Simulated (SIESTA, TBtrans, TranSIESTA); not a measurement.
# 5 layers of Nb in Li(100), on the host's in-plane sites (relaxed at zero bias, lead layers held): electron transport

A study of how the conductance of 5 layers of Nb in Li(100), on the host's in-plane sites (relaxed at zero bias, lead layers held) changes with the level of theory. The current runs along the third cell vector; the first and last atoms are layers of the leads.

Program: SIESTA 5.4.2, TranSIESTA 5.4.2 and TBtrans 5.4.2. Level of theory: PBE, numerical atomic orbitals (DZP), PseudoDojo norm-conserving files converted to PSML; other levels are named step by step, in the first sound run; inputs show where later runs differ. Results are calculated unless marked as measured.

This is a report of a sequence of runs, with most program output left out.

## (1) The starting structure

The cell holds 18 atoms: 13 Li and 5 Nb. Its edges and angles: a = 3.440 Å, b = 3.440 Å, c = 30.091 Å, α = 90.0°, β = 90.0°, γ = 90.0°. Regions: left electrode layer, 4 atoms (4 Li); scattering region, 10 atoms (5 Li and 5 Nb); right electrode layer, 4 atoms (4 Li). The structure's axis is c.

## (2) Relaxation with the leads held

The cell was put together by a script, and a conductance hangs on how the channel binds, so the channel relaxes first, in a cell of fixed length. The input lists the atoms that are held; the electrode layers are among them, since they must match the electrode run.

File RELAX.fdf:

```
SystemLabel RELAX
NumberOfAtoms 18
NumberOfSpecies 2
%block ChemicalSpeciesLabel
  1 3 Li
  2 41 Nb
%endblock ChemicalSpeciesLabel
LatticeConstant 1.0 Ang
%block LatticeVectors
  3.440000 0.000000 0.000000
  0.000000 3.440000 0.000000
  0.000000 0.000000 30.091030
%endblock LatticeVectors
AtomicCoordinatesFormat Ang
%block AtomicCoordinatesAndAtomicSpecies
  0.000000 0.000000 0.860000 1
  1.720000 1.720000 2.580000 1
  0.000000 0.000000 4.300000 1
  1.720000 1.720000 6.020000 1
  0.000000 0.000000 7.740000 1
  1.720000 1.720000 9.460000 1
  0.000000 0.000000 11.093103 2
  1.720000 1.720000 12.639309 2
  0.000000 0.000000 14.185515 2
  1.720000 1.720000 15.731721 2
  0.000000 0.000000 17.277927 2
  1.720000 1.720000 18.911030 1
  0.000000 0.000000 20.631030 1
  1.720000 1.720000 22.351030 1
  0.000000 0.000000 24.071030 1
  1.720000 1.720000 25.791030 1
  0.000000 0.000000 27.511030 1
  1.720000 1.720000 29.231030 1
%endblock AtomicCoordinatesAndAtomicSpecies
XC.Functional GGA
XC.Authors PBE
PAO.BasisSize DZP
PAO.EnergyShift 0.01 Ry
PAO.SplitNorm 0.15
Mesh.Cutoff 300 Ry
ElectronicTemperature 800 K
Spin non-polarized
MaxSCFIterations 70
SCF.MustConverge true
SCF.DM.Tolerance 0.0002
SCF.H.Tolerance 0.002 eV
SCF.Mixer.Method Pulay
SCF.Mixer.Weight 0.05
SCF.Mixer.History 10
WriteMullikenPop 1
PAO.Polarization.NonPerturbative true
%block kgrid.MonkhorstPack
  8 0 0 0.0
  0 8 0 0.0
  0 0 2 0.0
%endblock kgrid.MonkhorstPack
Diag.ParallelOverK true
MD.TypeOfRun Broyden
MD.Steps 40
MD.MaxForceTol 0.05 eV/Ang
MD.MaxDispl 0.15 Ang
Geometry.Must.Converge false
WriteForces true
WriteMDXmol true
%block Geometry.Constraints
  atom [1 -- 4]
  atom [15 -- 18]
%endblock Geometry.Constraints
```

Command:

```bash
$ OMP_NUM_THREADS=1 mpirun -n 4 siesta RELAX.fdf > relax.out
```

Run time: 4 min. Hardware: 4 MPI ranks of Arm Neoverse V1, shared host; peak memory 0.99 GiB.

Step by step:

```csv
step,energy less that of the first step (eV)
1,0.0000
2,-0.1565
3,-0.2868
4,-0.2893
5,-0.2955
```

The atoms that moved most (Å):

```
atom     dx     dy      dz  length
 Nb7  0.000  0.000   0.102   0.102
Nb11  0.000  0.000  -0.101   0.101
Nb10  0.000  0.000   0.088   0.088
 Nb8  0.000  0.000  -0.086   0.086
 Li6  0.000  0.000  -0.035   0.035
Li12  0.000  0.000   0.035   0.035
Li13  0.000  0.000  -0.029   0.029
 Li5  0.000  0.000   0.029   0.029
```

Final coordinates:

```xyz
18
Lattice="3.4400 0.0000 0.0000 0.0000 3.4400 0.0000 0.0000 0.0000 30.0910" Properties=species:S:1:pos:R:3 pbc="T T T"
Li    0.0000    0.0000    0.8600
Li    1.7200    1.7200    2.5800
Li    0.0000    0.0000    4.3000
Li    1.7200    1.7200    6.0200
Li    0.0000    0.0000    7.7689
Li    1.7200    1.7200    9.4254
Nb    0.0000    0.0000   11.1948
Nb    1.7200    1.7200   12.5529
Nb    0.0000    0.0000   14.1854
Nb    1.7200    1.7200   15.8194
Nb    0.0000    0.0000   17.1770
Li    1.7200    1.7200   18.9455
Li    0.0000    0.0000   20.6020
Li    1.7200    1.7200   22.3494
Li    0.0000    0.0000   24.0710
Li    1.7200    1.7200   25.7910
Li    0.0000    0.0000   27.5110
Li    1.7200    1.7200   29.2310
```

This step gave:

```
free energy                            : -11015.2472 eV
Fermi energy                           : -5.563 eV
orbitals                               : 173
largest force component on a free atom : 0.04378 eV/Å
geometry steps                         : 6
```

The path lists 5 of the run's 6 geometries; the energy of the last one is missing from the table. From the first geometry to the last the energy changes by -0.296 eV.

## (3) One principal layer of the lead

This step: PBE, numerical atomic orbitals (DZP), PseudoDojo norm-conserving files converted to PSML; periodic bulk run (SIESTA 5.4.2).

System of this step: principal layer of the lead. The structure is cubic, space group Im-3m (No. 229). The conventional cell has a = 3.440 Å, b = 3.440 Å, c = 3.440 Å, α = 90.00°, β = 90.00°, γ = 90.00°. Nearest to Li lie 8 Li at 2.98 Å.

The half-infinite leads enter through self-energies, which come from the Hamiltonian of one bulk principal layer. This run also gives the lead's Fermi level, to which the junction is matched.

File ELEC.fdf:

```
SystemLabel ELEC
NumberOfAtoms 4
NumberOfSpecies 2
%block ChemicalSpeciesLabel
  1 3 Li
  2 41 Nb
%endblock ChemicalSpeciesLabel
LatticeConstant 1.0 Ang
%block LatticeVectors
  3.440000 0.000000 0.000000
  0.000000 3.440000 0.000000
  0.000000 0.000000 6.880000
%endblock LatticeVectors
AtomicCoordinatesFormat Ang
%block AtomicCoordinatesAndAtomicSpecies
  0.000000 0.000000 0.860000 1
  1.720000 1.720000 2.580000 1
  0.000000 0.000000 4.300000 1
  1.720000 1.720000 6.020000 1
%endblock AtomicCoordinatesAndAtomicSpecies
XC.Functional GGA
XC.Authors PBE
PAO.BasisSize DZP
PAO.EnergyShift 0.01 Ry
PAO.SplitNorm 0.15
Mesh.Cutoff 300 Ry
ElectronicTemperature 300 K
Spin non-polarized
MaxSCFIterations 200
SCF.MustConverge true
SCF.DM.Tolerance 0.0001
SCF.H.Tolerance 0.001 eV
SCF.Mixer.Method Pulay
SCF.Mixer.Weight 0.05
SCF.Mixer.History 10
WriteMullikenPop 1
PAO.Polarization.NonPerturbative true
%block kgrid.MonkhorstPack
  8 0 0 0.0
  0 8 0 0.0
  0 0 14 0.0
%endblock kgrid.MonkhorstPack
Diag.ParallelOverK true
TS.HS.Save true
TS.DE.Save true
```

Command:

```bash
$ OMP_NUM_THREADS=1 mpirun -n 4 siesta ELEC.fdf > dzp.lead.out
```

It took 4.1 s on 4 MPI ranks; peak memory 0.7 GiB.

This step gave:

| Property | Result |
| --- | --- |
| free energy | -783.4289 eV |
| Fermi energy | -6.041 eV |
| orbitals | 24 |
| largest coupling past the next principal layer | 0.002195 eV |

SIESTA lists orbital radii in bohr. The longest on the lead's atoms, 8.99 bohr, is 4.76 Å, so two such orbitals overlap up to 9.51 Å; the nearest atoms of layers two apart are 8.94 Å apart. The projectors of the pseudopotentials let the Hamiltonian reach a little farther than the overlap.

The open system couples each principal layer to its neighbours alone. The stored Hamiltonian's elements past the next layer are 0.0022 eV at most, small enough to leave out.

## (4) Self-consistent junction, 0 V, case PBE, DZP

This step: PBE, numerical atomic orbitals (DZP), PseudoDojo norm-conserving files converted to PSML; open system by non-equilibrium Green functions (TranSIESTA 5.4.2).

System of this step: 5 layers of Nb in Li(100), on the host's in-plane sites as built, then relaxed. The cell holds 18 atoms: 13 Li and 5 Nb. Its edges and angles: a = 3.440 Å, b = 3.440 Å, c = 30.091 Å, α = 90.0°, β = 90.0°, γ = 90.0°. Regions: left electrode layer, 4 atoms (4 Li); scattering region, 10 atoms (5 Li and 5 Nb); right electrode layer, 4 atoms (4 Li). The structure's axis is c.

Now the junction itself. A periodic cycle gives a start, then the density is found from Green functions with open boundaries, summed on a complex contour that starts below the deepest valence shell.

File DEV.fdf:

```
SystemLabel DEV
NumberOfAtoms 18
NumberOfSpecies 2
%block ChemicalSpeciesLabel
  1 3 Li
  2 41 Nb
%endblock ChemicalSpeciesLabel
LatticeConstant 1.0 Ang
%block LatticeVectors
  3.440000 0.000000 0.000000
  0.000000 3.440000 0.000000
  0.000000 0.000000 30.091030
%endblock LatticeVectors
AtomicCoordinatesFormat Ang
%block AtomicCoordinatesAndAtomicSpecies
  0.000000 0.000000 0.860000 1
  1.720000 1.720000 2.580000 1
  0.000000 0.000000 4.300000 1
  1.720000 1.720000 6.020000 1
  0.000000 0.000000 7.768866 1
  1.720000 1.720000 9.425368 1
  -0.000000 -0.000000 11.194770 2
  1.720000 1.720000 12.552947 2
  0.000000 0.000000 14.185385 2
  1.720000 1.720000 15.819419 2
  0.000000 0.000000 17.177027 2
  1.720000 1.720000 18.945535 1
  0.000000 0.000000 20.601996 1
  1.720000 1.720000 22.349368 1
  0.000000 0.000000 24.071030 1
  1.720000 1.720000 25.791030 1
  0.000000 0.000000 27.511030 1
  1.720000 1.720000 29.231030 1
%endblock AtomicCoordinatesAndAtomicSpecies
XC.Functional GGA
XC.Authors PBE
PAO.BasisSize DZP
PAO.EnergyShift 0.01 Ry
PAO.SplitNorm 0.15
Mesh.Cutoff 300 Ry
ElectronicTemperature 300 K
Spin non-polarized
MaxSCFIterations 200
SCF.MustConverge true
SCF.DM.Tolerance 0.002
SCF.H.Tolerance 0.03 eV
TS.SCF.DM.Tolerance 0.0001
TS.SCF.H.Tolerance 2.205e-04 Ry
SCF.Mixer.Method Pulay
SCF.Mixer.Weight 0.05
SCF.Mixer.History 10
WriteMullikenPop 1
PAO.Polarization.NonPerturbative true
%block kgrid.MonkhorstPack
  8 0 0 0.0
  0 8 0 0.0
  0 0 2 0.0
%endblock kgrid.MonkhorstPack
%block TS.Elecs
  Left
  Right
%endblock TS.Elecs
%block TS.Elec.Left
  HS ELEC.TSHS
  DM-init bulk
  chemical-potential Left
  semi-inf-direction -A3
  electrode-position 1
  bulk true
  Eta 0.0001 eV
  Out-of-core true
  tbt.Out-of-core false
%endblock TS.Elec.Left
%block TS.Elec.Right
  HS ELEC.TSHS
  DM-init bulk
  chemical-potential Right
  semi-inf-direction +A3
  electrode-position end -1
  bulk true
  Eta 0.0001 eV
  Out-of-core true
  tbt.Out-of-core false
%endblock TS.Elec.Right
%block TS.ChemPots
  Left
  Right
%endblock TS.ChemPots
%block TS.ChemPot.Left
  mu V/2
  contour.eq
    begin
      C-Left
      T-Left
    end
%endblock TS.ChemPot.Left
%block TS.Contour.C-Left
  part circle
  from -80.0 eV + V/2 to -10 kT + V/2
  points 40
  method g-legendre
%endblock TS.Contour.C-Left
%block TS.Contour.T-Left
  part tail
  from prev to inf
  points 10
  method g-fermi
%endblock TS.Contour.T-Left
%block TS.ChemPot.Right
  mu -V/2
  contour.eq
    begin
      C-Right
      T-Right
    end
%endblock TS.ChemPot.Right
%block TS.Contour.C-Right
  part circle
  from -80.0 eV - V/2 to -10 kT - V/2
  points 40
  method g-legendre
%endblock TS.Contour.C-Right
%block TS.Contour.T-Right
  part tail
  from prev to inf
  points 10
  method g-fermi
%endblock TS.Contour.T-Right
TS.Elecs.Neglect.Principal true
TS.Contours.Eq.Pole 2.5 eV
%block TS.Contours.nEq
  neq
%endblock TS.Contours.nEq
%block TS.Contour.nEq.neq
  part line
  from -|V|/2 - 5 kT to |V|/2 + 5 kT
  delta 0.02 eV
  method mid-rule
%endblock TS.Contour.nEq.neq
Diag.ParallelOverK true
SaveElectrostaticPotential true
DM.UseSaveDM true
SolutionMethod transiesta
TS.Voltage 0 eV
TS.SCF.dQ.Converge false
TS.Contours.nEq.Eta 0.005 eV
```

Command:

```bash
$ OMP_NUM_THREADS=1 mpirun -n 4 siesta DEV.fdf > dzp.scf0.out
```

Run time: 2.6 min. Hardware: 4 MPI ranks; peak memory 0.99 GiB.

Numbers from this step:

| Quantity | Value |
| --- | --- |
| orbitals | 173 |
| excess charge of the open region | -0.00238 e |

The open region is not held to a fixed charge; it ends 0.0024 electron under neutrality, which is small.

## (5) Transmission at zero bias, case PBE, DZP

This step: PBE, numerical atomic orbitals (DZP), PseudoDojo norm-conserving files converted to PSML; open system by non-equilibrium Green functions (TBtrans 5.4.2).

With the Hamiltonian fixed, the transmission follows on an energy grid along the real axis; no further self-consistency is needed.

File TBT.fdf:

```
TS.Voltage 0 eV
%block TBT.k
  14 0 0 0.0
  0 14 0 0.0
  0 0 1 0.0
%endblock TBT.k
%block TBT.Contour.line
  from -1.02 eV to 1.02 eV
  delta 0.04 eV
  method mid-rule
%endblock TBT.Contour.line
TBT.T.Bulk true
TBT.DOS.Gf true
TBT.T.Eig 0
TBT.Elecs.Eta 0.0001 eV
%include DEV.fdf
```

Command:

```bash
$ OMP_NUM_THREADS=1 mpirun -n 4 tbtrans TBT.fdf > dzp.tbt0.out
```

Run time: 8.1 s. Hardware: 4 MPI ranks; peak memory 0.2 GiB.

Numbers from this step:

```
transmission at the Fermi level : 0.6656
open channels of the lead       : 1.229
conductance                     : 0.6538 G₀
conductance per area            : 4.28e14 S/m²
```

One spin. Transmission against energy, zero at the Fermi level:

```csv
energy (eV),transmission
-1.000,0.385
-0.920,0.495
-0.800,0.406
-0.720,0.333
-0.600,0.445
-0.560,0.499
-0.520,0.492
-0.440,0.466
-0.320,0.504
-0.240,0.592
-0.160,0.603
-0.040,0.631
0.000,0.666
0.040,0.671
0.080,0.682
0.160,0.589
0.240,0.637
0.280,0.675
0.320,0.643
0.440,0.541
0.520,0.533
0.600,0.562
0.720,0.453
0.800,0.418
0.920,0.335
1.000,0.407
```

At the mean Fermi level; k in fractions of b1, b2. Transmission by k, the first 40 of 100 rows:

| k1 | k2 | weight | t |
| --- | --- | --- | --- |
| -0.4286 | 0 | 0.0102 | 1.308 |
| -0.3571 | 0 | 0.0102 | 0.8244 |
| -0.2857 | 0 | 0.0102 | 0.471 |
| -0.2143 | 0 | 0.0102 | 0.8531 |
| -0.1429 | 0 | 0.0102 | 0.9757 |
| -0.07143 | 0 | 0.0102 | 0.4413 |
| 0 | 0 | 0.005102 | 0.005187 |
| 0.5 | 0 | 0.005102 | 1.435 |
| -0.4286 | 0.07143 | 0.0102 | 1.39 |
| -0.3571 | 0.07143 | 0.0102 | 0.8987 |
| -0.2857 | 0.07143 | 0.0102 | 0.3721 |
| -0.2143 | 0.07143 | 0.0102 | 0.4338 |
| -0.1429 | 0.07143 | 0.0102 | 0.008369 |
| -0.07143 | 0.07143 | 0.0102 | 0.001814 |
| 0 | 0.07143 | 0.0102 | 0.4413 |
| 0.07143 | 0.07143 | 0.0102 | 0.001814 |
| 0.1429 | 0.07143 | 0.0102 | 0.008369 |
| 0.2143 | 0.07143 | 0.0102 | 0.4338 |
| 0.2857 | 0.07143 | 0.0102 | 0.3721 |
| 0.3571 | 0.07143 | 0.0102 | 0.8987 |
| 0.4286 | 0.07143 | 0.0102 | 1.39 |
| 0.5 | 0.07143 | 0.0102 | 1.592 |
| -0.4286 | 0.1429 | 0.0102 | 1.104 |
| -0.3571 | 0.1429 | 0.0102 | 0.9582 |
| -0.2857 | 0.1429 | 0.0102 | 0.02325 |
| -0.2143 | 0.1429 | 0.0102 | 0.9954 |
| -0.1429 | 0.1429 | 0.0102 | 0.1802 |
| -0.07143 | 0.1429 | 0.0102 | 0.008369 |
| 0 | 0.1429 | 0.0102 | 0.9757 |
| 0.07143 | 0.1429 | 0.0102 | 0.008369 |
| 0.1429 | 0.1429 | 0.0102 | 0.1802 |
| 0.2143 | 0.1429 | 0.0102 | 0.9954 |
| 0.2857 | 0.1429 | 0.0102 | 0.02325 |
| 0.3571 | 0.1429 | 0.0102 | 0.9582 |
| 0.4286 | 0.1429 | 0.0102 | 1.104 |
| 0.5 | 0.1429 | 0.0102 | 1.404 |
| -0.4286 | 0.2143 | 0.0102 | 0.9046 |
| -0.3571 | 0.2143 | 0.0102 | 0.8905 |
| -0.2857 | 0.2143 | 0.0102 | 0.006633 |
| -0.2143 | 0.2143 | 0.0102 | 0.006266 |

Mulliken DOS an atom, one spin over height of the atomic layer and energy from the Fermi level.

Ten even steps from '0' (0.08 states/eV) to '9' (0.80 states/eV), each cell a mean:
```
0062328032
1062226011
1072227011
1162226011
1183338111
1183238111
1252225121
2273437221
1274347221
1263436221
1294649321
1143334111
1152425111
1194649111
0053435111
0053535111
1075557010
1086468010
1097579010
1065456010
1065556010
0195759100
```
Columns: height of the atomic layer (Å) from 7.77 to 22.3 (not evenly spaced); rows upwards: energy from the Fermi level (eV) from -1 to 1.

One spin. The open channels of the lead by energy, zero at the Fermi level:

| energy (eV) | open channels of the lead |
| --- | --- |
| -1.000 | 0.903 |
| -0.920 | 0.903 |
| -0.800 | 0.943 |
| -0.720 | 0.984 |
| -0.600 | 0.984 |
| -0.520 | 1.03 |
| -0.440 | 1.03 |
| -0.320 | 1.09 |
| -0.240 | 1.15 |
| -0.160 | 1.19 |
| -0.040 | 1.23 |
| 0.000 | 1.23 |
| 0.040 | 1.23 |
| 0.160 | 1.27 |
| 0.240 | 1.31 |
| 0.320 | 1.30 |
| 0.440 | 1.28 |
| 0.520 | 1.22 |
| 0.600 | 1.26 |
| 0.720 | 1.18 |
| 0.800 | 1.24 |
| 0.920 | 1.12 |
| 1.000 | 1.04 |

One spin; device region. Density of states, device against energy, zero at the Fermi level; read off at these points:

| energy (eV) | density of states, device (states/eV) |
| --- | --- |
| -1.000 | 3.66 |
| -0.960 | 4.26 |
| -0.880 | 3.17 |
| -0.840 | 2.82 |
| -0.800 | 3.20 |
| -0.720 | 3.58 |
| -0.680 | 4.17 |
| -0.640 | 4.41 |
| -0.560 | 3.20 |
| -0.520 | 4.18 |
| -0.440 | 2.96 |
| -0.400 | 2.69 |
| -0.360 | 2.72 |
| -0.280 | 2.96 |
| -0.240 | 3.42 |
| -0.200 | 4.34 |
| -0.120 | 2.86 |
| -0.080 | 2.80 |
| -0.040 | 2.69 |
| 0.000 | 2.75 |
| 0.040 | 3.76 |
| 0.080 | 5.52 |
| 0.120 | 3.12 |
| 0.200 | 3.21 |
| 0.240 | 3.56 |
| 0.280 | 4.16 |
| 0.360 | 3.41 |
| 0.400 | 2.85 |
| 0.440 | 2.57 |
| 0.520 | 3.49 |
| 0.560 | 3.68 |
| 0.640 | 3.09 |
| 0.680 | 2.78 |
| 0.720 | 2.68 |
| 0.800 | 2.98 |
| 0.840 | 2.88 |
| 0.880 | 2.69 |
| 0.960 | 2.43 |
| 1.000 | 3.82 |

The conductance is 0.654 G0. By hand: With G0 = 2e²/h = 77.48 µS, G = 0.654 × 77.48 µS = 50.7 µS, a resistance of 19.7 kΩ a cell. Per area that is a resistance of 0.00234 Ω µm², or 1.09 fΩ m² once the contact resistance of the lead's 1.225 channels (thermal mean) is taken off.

## (6) The junction at zero bias, case energy shift 0.02 Ry

This step: PBE, numerical atomic orbitals (DZP), PseudoDojo norm-conserving files converted to PSML; open system by non-equilibrium Green functions (TranSIESTA 5.4.2).

Changed here: energy shift 0.02 Ry. The energy shift sets how far the orbitals reach: a smaller one gives longer tails, which matter for tunnelling. The electrode was run again at this level first.

DEV.fdf, as its differences from that of step 4:

```diff
@@ -37,3 +37,3 @@
 PAO.BasisSize DZP
-PAO.EnergyShift 0.01 Ry
+PAO.EnergyShift 0.02 Ry
 PAO.SplitNorm 0.15
```

Command:

```bash
$ OMP_NUM_THREADS=1 mpirun -n 4 siesta DEV.fdf > short.scf0.out
```

The job ended after 2.5 min (4 MPI ranks; peak memory 0.89 GiB).

The open region is not held to a fixed charge; it ends 0.0028 electron under neutrality, which is small. The largest force on an atom between the electrode layers and over 3 Å from them is 0.32 eV/Å.

## (7) Transmission at zero bias, case energy shift 0.02 Ry

This step: PBE, numerical atomic orbitals (DZP), PseudoDojo norm-conserving files converted to PSML; open system by non-equilibrium Green functions (TBtrans 5.4.2).

TBT.fdf is that of step 5.

Command:

```bash
$ OMP_NUM_THREADS=1 mpirun -n 4 tbtrans TBT.fdf > short.tbt0.out
```

Elapsed: 7.6 s, on 4 MPI ranks; peak memory 0.16 GiB.

One spin. Transmission against energy, zero at the Fermi level:

| energy (eV) | transmission |
| --- | --- |
| -1.000 | 0.390 |
| -0.920 | 0.476 |
| -0.800 | 0.395 |
| -0.720 | 0.344 |
| -0.600 | 0.441 |
| -0.520 | 0.497 |
| -0.440 | 0.464 |
| -0.320 | 0.520 |
| -0.240 | 0.594 |
| -0.160 | 0.602 |
| -0.040 | 0.627 |
| 0.000 | 0.666 |
| 0.040 | 0.667 |
| 0.080 | 0.702 |
| 0.160 | 0.583 |
| 0.240 | 0.617 |
| 0.280 | 0.701 |
| 0.320 | 0.613 |
| 0.440 | 0.518 |
| 0.520 | 0.482 |
| 0.600 | 0.548 |
| 0.720 | 0.467 |
| 0.800 | 0.411 |
| 0.920 | 0.328 |
| 1.000 | 0.401 |

The conductance is 0.653 G0, within 0.5 % of that of the case PBE, DZP. Per area that is a resistance of 0.00234 Ω µm², or 1.09 fΩ m² once the contact resistance of the lead's 1.225 channels (thermal mean) is taken off.

## (8) Self-consistent junction, 0 V

This step: PBE, numerical atomic orbitals (TZP), PseudoDojo norm-conserving files converted to PSML; open system by non-equilibrium Green functions (TranSIESTA 5.4.2).

Changed here: basis TZP, energy shift 0.002 Ry. A smaller basis is cheaper as a rule and a larger one more complete; the conductance shows what that is worth. The electrode was run again at this level first.

DEV.fdf, as its differences from that of step 6:

```diff
@@ -36,4 +36,4 @@
 XC.Authors PBE
-PAO.BasisSize DZP
-PAO.EnergyShift 0.02 Ry
+PAO.BasisSize TZP
+PAO.EnergyShift 0.002 Ry
 PAO.SplitNorm 0.15
```

Command:

```bash
$ OMP_NUM_THREADS=1 mpirun -n 4 siesta DEV.fdf > long.scf0.out
```

Run time: 29 min. Hardware: 4 MPI ranks; peak memory 1.4 GiB.

The run stopped without converging, so none of its numbers is a property of the system.

The cycle did not converge within its cap.

## (9) The junction at zero bias, case basis SZ

This step: PBE, numerical atomic orbitals (SZ), PseudoDojo norm-conserving files converted to PSML; open system by non-equilibrium Green functions (TranSIESTA 5.4.2).

Changed here: basis SZ. A smaller basis is cheaper as a rule and a larger one more complete; the conductance shows what that is worth. The electrode was run again at this level first.

DEV.fdf, as its differences from that of step 8:

```diff
@@ -36,4 +36,4 @@
 XC.Authors PBE
-PAO.BasisSize TZP
-PAO.EnergyShift 0.002 Ry
+PAO.BasisSize SZ
+PAO.EnergyShift 0.01 Ry
 PAO.SplitNorm 0.15
```

Command:

```bash
$ OMP_NUM_THREADS=1 mpirun -n 4 siesta DEV.fdf > sz.scf0.out
```

It took 20 s on 4 MPI ranks; peak memory 0.76 GiB.

The open region is not held to a fixed charge; it ends 0.0039 electron under neutrality, which is small.

(Continued in part 2 of 2.)

[Logs are printed without paths, hosts, clocks, repeated set-up lines and the standing remarks that a program may print on its own settings, such as how far it seeks lower states.]

[Hosts, paths, dates, database ids (printed as entryN), source tags and the programs' standing remarks are cut or masked in the printed files.]
